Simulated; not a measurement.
# Th3Ga2 (P4/mbm): following an unstable mode, part 2 of 3

Which phase does Th3Ga2 (P4/mbm) fall into along its unstable mode, and how much energy does it gain?

DFT PBEsol, scalar-relativistic, plane waves, PAW.

So far, highest frequency on the path or at a solved wavevector (cm⁻¹): step 2 (the dispersion) 173. Also lowest frequency on the path (cm⁻¹): step 2 -42.7.

## Step 3: The mode frozen in, largest atomic shift 0 Å

The mode followed lies at q = (0, 0, -0.5) with frequency 42.7i cm⁻¹, the softest among the wavevectors solved. At small amplitude the distorted cell has space group no. 128 by a symmetry search on the positions. The undistorted cell that holds it gives the zero of energy on the same k mesh.

System of this step: Th3Ga2. Symmetry: P4/mbm, No. 127, tetragonal system. Conventional cell: a = 7.992 Å, b = 7.992 Å, c = 4.233 Å, α = 90.00°, β = 90.00°, γ = 90.00°. Nearest to Th lie 4 Ga at 3.19 Å. Nearest to Th lie 6 Ga at 3.14 to 3.20 Å. Nearest to Ga lie 1 Ga at 2.67 Å and 8 Th at 3.14 to 3.20 Å. Farther neighbours are not listed.

File input.yaml:

```yaml
crystal:
  lattice:
    - [7.9917443991, 0.0, 0.0]
    - [0.0, 7.9917443991, 0.0]
    - [0.0, 0.0, 8.4654628555]
  atoms:
    - { symbol: Th, position: [0.0, 0.0, 0.0] }
    - { symbol: Th, position: [0.0, 0.0, 0.5] }
    - { symbol: Th, position: [0.5, 0.5, 0.0] }
    - { symbol: Th, position: [0.5, 0.5, 0.5] }
    - { symbol: Th, position: [0.1760402966, 0.6760402966, 0.25] }
    - { symbol: Th, position: [0.1760402966, 0.6760402966, 0.75] }
    - { symbol: Th, position: [0.3239597034, 0.1760402966, 0.25] }
    - { symbol: Th, position: [0.3239597034, 0.1760402966, 0.75] }
    - { symbol: Th, position: [0.8239597034, 0.3239597034, 0.25] }
    - { symbol: Th, position: [0.8239597034, 0.3239597034, 0.75] }
    - { symbol: Th, position: [0.6760402966, 0.8239597034, 0.25] }
    - { symbol: Th, position: [0.6760402966, 0.8239597034, 0.75] }
    - { symbol: Ga, position: [0.3817816704, 0.8817816704, 0.0] }
    - { symbol: Ga, position: [0.3817816704, 0.8817816704, 0.5] }
    - { symbol: Ga, position: [0.1182183296, 0.3817816704, 0.0] }
    - { symbol: Ga, position: [0.1182183296, 0.3817816704, 0.5] }
    - { symbol: Ga, position: [0.6182183296, 0.1182183296, 0.0] }
    - { symbol: Ga, position: [0.6182183296, 0.1182183296, 0.5] }
    - { symbol: Ga, position: [0.8817816704, 0.6182183296, 0.0] }
    - { symbol: Ga, position: [0.8817816704, 0.6182183296, 0.5] }
kpoints:
  mp_grid: { grid: [6, 6, 4] }
hamiltonian:
  xc: pbesol
scf:
  occupations: { method: methfessel_paxton, width: 0.2 }
output:
  forces: true
  stress: true
  eigenvalues: true
```

Command:

```console
> dft run input.yaml --threads 6 --pin off --max-ram 40960MiB --backend cuda --events-out ev --progress --plain --runs-dir out
```

Numbers of over 12 decimals in the logs are rounded to 6 here.

Log:

```text
[...]
GPU FFT provider: cuFFT
GPU libraries: cuBLAS 13.8.2, cuFFT 12.4.0, cuSOLVER 12.3.4
Crystal: 20 atoms, lattice volume = 540.672 Å³
Basis set: ecut = 420 eV, 10613 PW (Γ), exchange–correlation on 108×108×120 points (8 copies of the dense FFT grid, shifted against one another)
Bands: 149, of which v1, the nominal top of the filled ones, is band 124 counted from 1 (123 counted from 0)
[...]
k-point 0: bands = [... 120 lower, 13.3245, 13.3245, 13.3912, 13.5143, 13.6281, 13.7333, 13.9361, 13.9489, ... 21 higher]
  k-point 1: bands = [... 120 lower, 13.1110, 13.1899, 13.2371, 13.3294, 13.3294, 13.8182, 13.8915, 13.8915, ... 21 higher]
  k-point 2: bands = [... 120 lower, 13.0982, 13.0982, 13.3465, 13.3465, 13.4116, 13.4116, 13.5284, 13.5284, ... 21 higher]
  k-point 29: bands = [... 120 lower, 13.1209, 13.1209, 13.1209, 13.1209, 13.6570, 13.6570, 13.6570, 13.6570, ... 21 higher]
[key lines of the parts left out:]
SCF converged after 7 iterations
Free energy (F): -186626.971298 eV
Fermi energy:    13.503288 eV
P = ⅓ Tr σ = -3.1218 GPa (-31.218 kbar)
```

The job ended after 8.5 s (1 × NVIDIA H100 80GB HBM3 with 6 threads of AMD EPYC 7R13 (Zen 3), shared host; peak memory 1.2 GiB; 20 s of CPU time).

Numbers from this step:

```yaml
pressure: -3.122 GPa
energy_from_the_undistorted_cell: 0 meV/atom
```

The run ends at a pressure of -3.12 GPa, with forces up to 0.0012 eV/Å.

## Step 4: The mode frozen in, largest atomic shift 0.22 Å

The atoms are moved along the unstable eigenvector, the largest shift by 0.22 Å, with the cell fixed.

File input.yaml:

```yaml
crystal:
  lattice:
    - [7.9917443991, 0.0, 0.0]
    - [0.0, 7.9917443991, 0.0]
    - [0.0, 0.0, 8.4654628555]
  atoms:
    - { symbol: Th, position: [0.0, 0.0, -0.025987947] }
    - { symbol: Th, position: [0.0, 0.0, 0.525987947] }
    - { symbol: Th, position: [0.5, 0.5, 0.025987947] }
    - { symbol: Th, position: [0.5, 0.5, 0.474012053] }
    - { symbol: Th, position: [0.1721532076, 0.6799273857, 0.25] }
    - { symbol: Th, position: [0.1799273857, 0.6721532076, 0.75] }
    - { symbol: Th, position: [0.3200726143, 0.1721532076, 0.25] }
    - { symbol: Th, position: [0.3278467924, 0.1799273857, 0.75] }
    - { symbol: Th, position: [0.8278467924, 0.3200726143, 0.25] }
    - { symbol: Th, position: [0.8200726143, 0.3278467924, 0.75] }
    - { symbol: Th, position: [0.6799273857, 0.8278467924, 0.25] }
    - { symbol: Th, position: [0.6721532076, 0.8200726143, 0.75] }
    - { symbol: Ga, position: [0.3817816704, 0.8817816704, 0.0] }
    - { symbol: Ga, position: [0.3817816704, 0.8817816704, 0.5] }
    - { symbol: Ga, position: [0.1182183296, 0.3817816704, 0.0] }
    - { symbol: Ga, position: [0.1182183296, 0.3817816704, 0.5] }
    - { symbol: Ga, position: [0.6182183296, 0.1182183296, 0.0] }
    - { symbol: Ga, position: [0.6182183296, 0.1182183296, 0.5] }
    - { symbol: Ga, position: [0.8817816704, 0.6182183296, 0.0] }
    - { symbol: Ga, position: [0.8817816704, 0.6182183296, 0.5] }
kpoints:
  mp_grid: { grid: [6, 6, 4] }
hamiltonian:
  xc: pbesol
scf:
  occupations: { method: methfessel_paxton, width: 0.2 }
output:
  forces: true
  stress: true
  eigenvalues: true
```

Log:

```text
[...]
GPU FFT provider: cuFFT
GPU libraries: cuBLAS 13.8.2, cuFFT 12.4.0, cuSOLVER 12.3.4
Crystal: 20 atoms, lattice volume = 540.672 Å³
Basis set: ecut = 420 eV, 10613 PW (Γ), exchange–correlation on 108×108×120 points (8 copies of the dense FFT grid, shifted against one another)
Bands: 149, of which v1, the nominal top of the filled ones, is band 124 counted from 1 (123 counted from 0)
[...]
k-point 0: bands = [... 120 lower, 13.3511, 13.3511, 13.4130, 13.5043, 13.5797, 13.8031, 13.9102, 13.9504, ... 21 higher]
  k-point 1: bands = [... 120 lower, 13.1157, 13.1922, 13.2992, 13.3698, 13.3698, 13.7983, 13.9044, 13.9215, ... 21 higher]
  k-point 2: bands = [... 120 lower, 13.2106, 13.2106, 13.3389, 13.3389, 13.4130, 13.4130, 13.5332, 13.5332, ... 21 higher]
  k-point 29: bands = [... 120 lower, 13.1406, 13.1406, 13.2343, 13.2343, 13.6599, 13.6599, 13.6599, 13.6599, ... 21 higher]
[key lines of the parts left out:]
SCF converged after 7 iterations
Free energy (F): -186627.069715 eV
Fermi energy:    13.507113 eV
P = ⅓ Tr σ = -3.1198 GPa (-31.198 kbar)
```

Run time: 7.2 s. Hardware: 1 × NVIDIA H100 80GB HBM3 with 6 threads; peak memory 1.2 GiB.

This step gave:

```
pressure                         : -3.120 GPa
energy from the undistorted cell : -5.172 meV/atom
```

The energy, extrapolated to zero smearing, is -5.17 meV/atom against the undistorted cell.

The run ends at a pressure of -3.12 GPa, with forces up to 0.073 eV/Å.

## Step 5: Energy along the mode, all amplitudes (two of the runs are shown above)

An imaginary frequency means negative curvature, so the energy should fall and then rise again as anharmonic terms take over.

This step gave:

| Property | Result |
| --- | --- |
| depth at the lowest point sampled | 5.172 meV/atom |
| largest atomic shift at that point | 0.22 Å |

Energy from the parent against largest atomic shift:

```csv
largest atomic shift (Å),energy from the parent (meV/atom)
0.000,0
0.040,-0.283
0.080,-1.07
0.140,-2.86
0.220,-5.17
0.320,-4.90
0.450,8.60
```

Displacement at unit largest shift by atom:

| atom | x (Å) | y (Å) | z (Å) | size |
| --- | --- | --- | --- | --- |
| Th1 | 0.00 | 0.00 | -1.00 | 1.00 |
| Th2 | 0.00 | 0.00 | 1.00 | 1.00 |
| Th3 | 0.00 | 0.00 | 1.00 | 1.00 |
| Th4 | 0.00 | 0.00 | -1.00 | 1.00 |
| Th5 | -0.14 | 0.14 | 0.00 | 0.20 |
| Th6 | 0.14 | -0.14 | 0.00 | 0.20 |
| Th7 | -0.14 | -0.14 | 0.00 | 0.20 |
| Th8 | 0.14 | 0.14 | 0.00 | 0.20 |
| Th9 | 0.14 | -0.14 | 0.00 | 0.20 |
| Th10 | -0.14 | 0.14 | 0.00 | 0.20 |
| Th11 | 0.14 | 0.14 | 0.00 | 0.20 |
| Th12 | -0.14 | -0.14 | 0.00 | 0.20 |
| Ga13 | 0.00 | 0.00 | 0.00 | 0.00 |
| Ga14 | 0.00 | 0.00 | 0.00 | 0.00 |
| Ga15 | 0.00 | 0.00 | 0.00 | 0.00 |
| Ga16 | 0.00 | 0.00 | 0.00 | 0.00 |
| Ga17 | 0.00 | 0.00 | 0.00 | 0.00 |
| Ga18 | 0.00 | 0.00 | 0.00 | 0.00 |
| Ga19 | 0.00 | 0.00 | 0.00 | 0.00 |
| Ga20 | 0.00 | 0.00 | 0.00 | 0.00 |

The lowest of the steps tried is at 0.22 Å, 5.17 meV/atom below the parent; the bottom of the well need not coincide with a step.

(Part 2 of 3 ends here.)

[Logs are printed without paths, hosts, clocks, repeated set-up lines and the standing remarks that a program may print on its own settings, such as how far it seeks lower states.]

[Hosts, paths, dates, database ids (printed as entryN), source tags and the programs' standing remarks are cut or masked in the printed files.]
